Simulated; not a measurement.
# Simulated STM of Pt(110)-(1x2)-Sn surface alloy

Aim: Tersoff-Hamann images and vacuum spectra of Pt(110)-(1x2)-Sn surface alloy.

Main program and level: unnamed code; plane-wave DFT, PBE-D3(BJ), built-in PAW, in the first sound run; inputs show where later runs differ.

This is a report of a sequence of runs, with most program output left out.

## 1. The structure

The cell holds 10 atoms: 9 Pt and 1 Sn. Cell: a = 7.840 Å, b = 2.772 Å, c = 22.892 Å, α = 90.0°, β = 90.0°, γ = 90.0°. Vacuum lies along c.

## 2. Relaxing the slab

The structure is relaxed first, because levels and dipoles at a surface follow the positions of the outer atoms.

Contents of input.yaml:

```yaml
crystal:
  lattice:
    - [7.84, 0.0, 0.0]
    - [0.0, 2.7718585823, 0.0]
    - [0.0, 0.0, 22.8917171645]
  atoms:
    - { symbol: Pt, position: [0.0, 0.0, 0.3713133418] }
    - { symbol: Pt, position: [0.5, 0.0, 0.3713133418] }
    - { symbol: Pt, position: [0.25, 0.5, 0.4318561696] }
    - { symbol: Pt, position: [0.75, 0.5, 0.4318561696] }
    - { symbol: Pt, position: [0.0, 0.0, 0.4923989975] }
    - { symbol: Pt, position: [0.5, 0.0, 0.4923989975] }
    - { symbol: Pt, position: [0.25, 0.5, 0.5529418253] }
    - { symbol: Pt, position: [0.75, 0.5, 0.5529418253] }
    - { symbol: Pt, position: [0.0, 0.0, 0.6134846531] }
    - { symbol: Sn, position: [0.5, 0.0, 0.6286866582] }
kpoints:
  mp_grid: { grid: [4, 10, 1] }
hamiltonian:
  xc: pbe
  dispersion: d3bj
scf:
  occupations: { method: fermi_dirac, width: 0.1 }
  convergence: { dr2_threshold: 1.0e-08 }
efield:
  axis: 3
  dipole_correction: true
  ramp_position: 0.97
  ramp_width: 0.06
relax:
  f_tol: 0.015
  max_steps: 90
  constraints: [{ sites: [0, 1, 2, 3] }]
output:
  write_potential: true
  write_density: true
  volumetric_format: npy
```

Started as:

```bash
dft run input.yaml --threads 4 --pin off --max-ram 6144MiB --backend cpu --events-out ev --progress --plain --runs-dir out
```

Elapsed: 2.9 min, on 4 threads of Arm Neoverse V1, shared host; peak memory 1.6 GiB.

Relaxation path:

| step | energy less that of the first step (eV) | largest force component (eV/Å) |
| --- | --- | --- |
| 1 | 0.0000 | 1.3172 |
| 2 | -0.2769 | 0.7795 |
| 3 | -0.3386 | 0.0945 |
| 4 | -0.3445 | 0.0549 |
| 5 | -0.3447 | 0.0778 |
| 6 | -0.3457 | 0.0067 |

The run keeps the 4 symmetry operations that it works with, so distortions that break them were not tested.

The atoms that moved most (Å):

| atom | dx | dy | dz | length |
| --- | --- | --- | --- | --- |
| Pt7 | 0.101 | 0.000 | 0.177 | 0.203 |
| Pt8 | -0.101 | 0.000 | 0.177 | 0.203 |
| Pt9 | 0.000 | 0.000 | -0.163 | 0.163 |
| Pt6 | 0.000 | 0.000 | 0.052 | 0.052 |
| Pt5 | 0.000 | 0.000 | -0.040 | 0.040 |

Numbers from this step:

```
energy at zero smearing        : -118732.9351 eV
work function, upper face      : 4.509 eV
work function, lower face      : 5.250 eV
dipole along the normal        : 0.08894 e·Å
step between the vacuum levels : -0.7406 eV
```

The relaxation took 6 steps and lowered the energy by 0.35 eV; the largest force on the free atoms ends at 0.0067 eV/Å.

The work function of the upper face is 4.51 eV.

## 3. Band densities for the images

This step: plane-wave DFT, PBE-D3(BJ), built-in PAW; Tersoff-Hamann images.

In the Tersoff-Hamann model the current follows the density of the states between the Fermi level and the bias, at the tip's place. That density is a faint tail, so the mesh is dense, empty bands are added and converged tightly, and narrow windows give the spectrum.

Contents of input.yaml:

```yaml
crystal:
  lattice:
    - [7.84, 0.0, 0.0]
    - [0.0, 2.7718585823, 0.0]
    - [0.0, 0.0, 22.8917171645]
  atoms:
    - { symbol: Pt, position: [0.0, 0.0, 0.3713133418] }
    - { symbol: Pt, position: [0.5, 0.0, 0.3713133418] }
    - { symbol: Pt, position: [0.25, 0.5, 0.4318561696] }
    - { symbol: Pt, position: [0.75, 0.5, 0.4318561696] }
    - { symbol: Pt, position: [0.0, 0.0, 0.4906594377] }
    - { symbol: Pt, position: [0.5, 0.0, 0.4946522868] }
    - { symbol: Pt, position: [0.2629096843, 0.5, 0.5606528705] }
    - { symbol: Pt, position: [0.7370903157, 0.5, 0.5606528705] }
    - { symbol: Pt, position: [0.0, 0.0, 0.606380988] }
    - { symbol: Sn, position: [0.5, 0.0, 0.6284947323] }
kpoints:
  mp_grid: { grid: [8, 22, 1] }
hamiltonian:
  xc: pbe
  dispersion: d3bj
scf:
  occupations: { method: fermi_dirac, width: 0.05 }
  convergence: { dr2_threshold: 1.0e-09 }
  n_extra_bands: 22
efield:
  axis: 3
  dipole_correction: true
  ramp_position: 0.97
  ramp_width: 0.06
output:
  band_densities:
    - { e_range: [-0.2, 0] }
    - { e_range: [-0.7, 0] }
    - { e_range: [-1.5, 0] }
    - { e_range: [0, 0.2] }
    - { e_range: [0, 0.7] }
    - { e_range: [0, 1.5] }
    - { e_range: [-2.0, -1.8] }
    - { e_range: [-1.8, -1.6] }
    - { e_range: [-1.6, -1.4] }
    - { e_range: [-1.4, -1.2] }
    - { e_range: [-1.2, -1.0] }
    - { e_range: [-1.0, -0.8] }
    - { e_range: [-0.8, -0.6] }
    - { e_range: [-0.6, -0.4] }
    - { e_range: [-0.4, -0.2] }
    - { e_range: [0.2, 0.4] }
    - { e_range: [0.4, 0.6] }
    - { e_range: [0.6, 0.8] }
    - { e_range: [0.8, 1.0] }
    - { e_range: [1.0, 1.2] }
    - { e_range: [1.2, 1.4] }
    - { e_range: [1.4, 1.6] }
    - { e_range: [1.6, 1.8] }
    - { e_range: [1.8, 2.0] }
  band_residual_tolerance: 0.0001
  dos: { projected: true, e_range: [-5, 4] }
  write_potential: true
  write_density: true
  volumetric_format: npy
```

Run time: 3.1 min. Hardware: 4 threads; peak memory 3.6 GiB.

This step gave:

* energy at zero smearing: -118732.9359 eV
* work function, upper face: 4.501 eV
* dipole along the normal: 0.08994 e·Å
* decay constant at -0.2 V: 1.121 Å⁻¹
* decay constant at -0.7 V: 1.178 Å⁻¹
* decay constant at -1.5 V: 1.223 Å⁻¹
* decay constant at +0.2 V: 1.174 Å⁻¹
* decay constant at +0.7 V: 1.134 Å⁻¹
* decay constant at +1.5 V: 1.082 Å⁻¹
* step between the vacuum levels: -0.7489 eV

Tip height over the top atom over a1 and a2. Constant current at the density 1.737e-05 e/Å^3, sample bias +0.2 V.

Ten even steps from '_' (3.18 Å) to '@' (3.69 Å):
```
@@%%%%##++--......==**%%@@@@@@@@%%**==......--++##%%%%
@@%%%%**++--..__..==**%%@@@@@@@@%%**==..__..--++**%%%%
@@%%%%**++--..__..--**%%@@@@@@@@%%**--..__..--++**%%%%
%%%%##**++--..__..--**##@@@@@@@@##**--..__..--++**##%%
%%%%##**++--..__..--++##@@@@@@@@##++--..__..--++**##%%
%%%%##**==::..__..--++##%%@@@@%%##++--..__..::==**##%%
%%%%##**==::____..--++##%%@@@@%%##++--..____::==**##%%
%%%%##**==::____..--++##%%@@@@%%##++--..____::==**##%%
%%%%##**==::____..--++##%%@@@@%%##++--..____::==**##%%
%%%%##**==::____..--++##%%@@@@%%##++--..____::==**##%%
%%%%##**==::____..--++##%%@@@@%%##++--..____::==**##%%
%%%%##**==::____..--++##%%@@@@%%##++--..____::==**##%%
%%%%##**==::____..--++##%%@@@@%%##++--..____::==**##%%
%%%%##**==::..__..--++##%%@@@@%%##++--..__..::==**##%%
%%%%##**++--..__..--++##@@@@@@@@##++--..__..--++**##%%
%%%%##**++--..__..--**##@@@@@@@@##**--..__..--++**##%%
@@%%%%**++--..__..--**%%@@@@@@@@%%**--..__..--++**%%%%
@@%%%%**++--..__..==**%%@@@@@@@@%%**==..__..--++**%%%%
@@%%%%##++--......==**%%@@@@@@@@%%**==......--++##%%%%
@@%%%%##++--....::==**%%@@@@@@@@%%**==::....--++##%%%%
```
Columns: a1 from 0 to 0.963; rows upwards: a2 from 0 to 0.95.

Tip height over the top atom over a1 and a2. Constant current at the density 6.339e-05 e/Å^3, sample bias +0.7 V.

Ten even steps from '_' (3.11 Å) to '@' (3.85 Å):
```
------::..____::==**##%%@@@@@@@@%%##**==::____..::----
----::::..____::==++##%%@@@@@@@@%%##++==::____..::::--
----::::..____::--++##%%@@@@@@@@%%##++--::____..::::--
----::::..____..--++##%%@@@@@@@@%%##++--..____..::::--
----::....____..--++##%%@@@@@@@@%%##++--..____....::--
----::..______..--++##%%@@@@@@@@%%##++--..______..::--
--::::..______..--++##%%@@@@@@@@%%##++--..______..::::
--::::..______..--++##%%@@@@@@@@%%##++--..______..::::
::::::..______..--++**%%@@@@@@@@%%**++--..______..::::
::::::..______..--++**%%@@@@@@@@%%**++--..______..::::
::::::..______..--++**%%@@@@@@@@%%**++--..______..::::
--::::..______..--++##%%@@@@@@@@%%##++--..______..::::
--::::..______..--++##%%@@@@@@@@%%##++--..______..::::
----::..______..--++##%%@@@@@@@@%%##++--..______..::--
----::....____..--++##%%@@@@@@@@%%##++--..____....::--
----::::..____..--++##%%@@@@@@@@%%##++--..____..::::--
----::::..____::--++##%%@@@@@@@@%%##++--::____..::::--
----::::..____::==++##%%@@@@@@@@%%##++==::____..::::--
------::..____::==**##%%@@@@@@@@%%##**==::____..::----
------::..__..::==**##%%@@@@@@@@%%##**==::..__..::----
```
Columns: a1 from 0 to 0.963; rows upwards: a2 from 0 to 0.95.

Tip height over the top atom over a1 and a2. Constant current at the density 1.347e-04 e/Å^3, sample bias +1.5 V.

Ten even steps from '_' (3.10 Å) to '@' (3.86 Å):
```
........____..--==**##%%@@@@@@@@%%##**==--..____......
......______..--==**##%%@@@@@@@@%%##**==--..______....
......______..--==**##%%@@@@@@@@%%##**==--..______....
......______..::==**##%%@@@@@@@@%%##**==::..______....
......______..::==**##%%@@@@@@@@%%##**==::..______....
....________..::==**##%%@@@@@@@@%%##**==::..________..
....________..::==**##%%@@@@@@@@%%##**==::..________..
....__________::==++##%%@@@@@@@@%%##++==::__________..
....__________::==++##%%@@@@@@@@%%##++==::__________..
....__________::==++##%%@@@@@@@@%%##++==::__________..
....__________::==++##%%@@@@@@@@%%##++==::__________..
....__________::==++##%%@@@@@@@@%%##++==::__________..
....________..::==**##%%@@@@@@@@%%##**==::..________..
....________..::==**##%%@@@@@@@@%%##**==::..________..
......______..::==**##%%@@@@@@@@%%##**==::..______....
......______..::==**##%%@@@@@@@@%%##**==::..______....
......______..--==**##%%@@@@@@@@%%##**==--..______....
......______..--==**##%%@@@@@@@@%%##**==--..______....
........____..--==**##%%@@@@@@@@%%##**==--..____......
........____..--==**##%%@@@@@@@@%%##**==--..____......
```
Columns: a1 from 0 to 0.963; rows upwards: a2 from 0 to 0.95.

Tip height over the top atom over a1 and a2. Constant current at the density 8.059e-05 e/Å^3, sample bias -1.5 V.

Ten even steps from '_' (3.15 Å) to '@' (3.83 Å):
```
......______..--==**##%%@@@@@@@@%%##**==--..______....
....________..--==**##%%@@@@@@@@%%##**==--..________..
....________..--==**##%%@@@@@@@@%%##**==--..________..
....________..::==**##%%@@@@@@@@%%##**==::..________..
..__________..::==++##%%@@@@@@@@%%##++==::..__________
____________..::==++##%%%%@@@@%%%%##++==::..__________
______________::--++**%%%%@@@@%%%%**++--::____________
______________::--++**##%%%%%%%%##**++--::____________
______________::--++**##%%%%%%%%##**++--::____________
______________::--++**##%%%%%%%%##**++--::____________
______________::--++**##%%%%%%%%##**++--::____________
______________::--++**##%%%%%%%%##**++--::____________
______________::--++**%%%%@@@@%%%%**++--::____________
____________..::==++##%%%%@@@@%%%%##++==::..__________
..__________..::==++##%%@@@@@@@@%%##++==::..__________
....________..::==**##%%@@@@@@@@%%##**==::..________..
....________..--==**##%%@@@@@@@@%%##**==--..________..
....________..--==**##%%@@@@@@@@%%##**==--..________..
......______..--==**##%%@@@@@@@@%%##**==--..______....
......______..--==**##%%@@@@@@@@%%##**==--..______....
```
Columns: a1 from 0 to 0.963; rows upwards: a2 from 0 to 0.95.

Density over a1 and a2. Constant height 3.5 Å over the top atom, sample bias -0.7 V.

Ten even steps from '_' (2.57 × 1e-5 e/Å³) to '@' (9.58 × 1e-5 e/Å³):
```
______________..::==++##@@@@@@@@##++==::..____________
______________..::--++##%%@@@@%%##++--::..____________
______________..::--++##%%@@@@%%##++--::..____________
______________..::--++**%%%%%%%%**++--::..____________
______________..::--==**##%%%%##**==--::..____________
______________....--==**########**==--....____________
________________..::==++**####**++==::..______________
________________..::==++**####**++==::..______________
________________..::==++********++==::..______________
________________..::--++********++--::..______________
________________..::==++********++==::..______________
________________..::==++**####**++==::..______________
________________..::==++**####**++==::..______________
______________....--==**########**==--....____________
______________..::--==**##%%%%##**==--::..____________
______________..::--++**%%%%%%%%**++--::..____________
______________..::--++##%%@@@@%%##++--::..____________
______________..::--++##%%@@@@%%##++--::..____________
______________..::==++##@@@@@@@@##++==::..____________
______________..::==++##@@@@@@@@##++==::..____________
```
Columns: a1 from 0 to 0.963; rows upwards: a2 from 0 to 0.95.

Local density of states 4 A over the top atom against energy, zero at the Fermi level; values in e/(Å³ eV):

| energy (eV) | mean over the cell | over Sn (atom 10) | over Pt (atom 9) |
| --- | --- | --- | --- |
| -1.90 | 5.1e-6 | 1.3e-5 | 2.7e-6 |
| -1.70 | 3.8e-6 | 8.4e-6 | 2.4e-6 |
| -1.50 | 9.4e-6 | 2.2e-5 | 4.3e-6 |
| -1.30 | 1.0e-5 | 2.2e-5 | 5.7e-6 |
| -1.10 | 1.0e-5 | 2.4e-5 | 5.7e-6 |
| -0.90 | 1.9e-5 | 5.4e-5 | 4.1e-6 |
| -0.70 | 1.5e-5 | 4.1e-5 | 2.3e-6 |
| -0.50 | 1.6e-5 | 4.1e-5 | 3.1e-6 |
| -0.30 | 1.7e-5 | 3.1e-5 | 1.0e-5 |
| -0.10 | 2.8e-5 | 3.6e-5 | 3.1e-5 |
| 0.10 | 2.7e-5 | 4.1e-5 | 3.7e-5 |
| 0.30 | 3.3e-5 | 8.0e-5 | 1.6e-5 |
| 0.50 | 2.1e-5 | 4.6e-5 | 1.0e-5 |
| 0.70 | 3.1e-5 | 7.1e-5 | 1.3e-5 |
| 0.90 | 2.3e-5 | 5.7e-5 | 5.6e-6 |
| 1.10 | 3.1e-5 | 6.7e-5 | 1.1e-5 |
| 1.30 | 2.4e-5 | 5.8e-5 | 5.4e-6 |
| 1.50 | 5.0e-5 | 1.1e-4 | 1.7e-5 |
| 1.70 | 3.7e-5 | 7.7e-5 | 1.6e-5 |
| 1.90 | 1.3e-4 | 1.1e-4 | 1.9e-4 |

States from -0.2 to 0 eV. Table of planar mean of the window's density by height over the top atom:

| height over the top atom (Å) | planar mean of the window's density (e/Å³) |
| --- | --- |
| 1.50 | 0.00117 |
| 1.75 | 7.2e-4 |
| 2.00 | 4.3e-4 |
| 2.25 | 2.6e-4 |
| 2.50 | 1.5e-4 |
| 2.75 | 8.9e-5 |
| 3.00 | 5.2e-5 |
| 3.25 | 3.0e-5 |
| 3.50 | 1.7e-5 |
| 3.75 | 1.0e-5 |
| 4.00 | 5.7e-6 |
| 4.25 | 3.2e-6 |
| 4.50 | 1.8e-6 |
| 4.75 | 1.0e-6 |
| 5.00 | 5.9e-7 |
| 5.25 | 3.3e-7 |
| 5.50 | 1.9e-7 |
| 5.75 | 1.1e-7 |
| 6.00 | 6.0e-8 |
| 6.25 | 3.4e-8 |
| 6.50 | 1.9e-8 |
| 6.75 | 1.1e-8 |
| 7.00 | 6.1e-9 |

Projected DOS per atom over height of the atomic layer and energy from the Fermi level. Layers: Pt2 Pt2 Pt2 Pt2 Pt Sn from below.

Ten even steps from '_' (0.09 states/eV) to '@' (2.52 states/eV), each cell a mean:
```
__________..
__________::
__________::
__________..
__________..
__________::
__________..
..____....::
........::..
##****::++..
@@##++--++..
@@++==++%%::
%%++++**%%..
##==++****..
%%==++**@@__
##==++==++__
**++++==**..
##****%%##::
****++**++::
==**==**++..
==**++**++..
::++==**++..
```
Columns: height of the atomic layer (Å) from 8.5 to 14.4 (not evenly spaced); rows upwards: energy from the Fermi level (eV) from -4.97 to 3.92.

(Part 1 of 2 ends here.)

[Logs are printed without paths, hosts, clocks, repeated set-up lines and the standing remarks that a program may print on its own settings, such as how far it seeks lower states.]

[Hosts, paths, dates, database ids (printed as entryN), source tags and the programs' standing remarks are cut or masked in the printed files.]
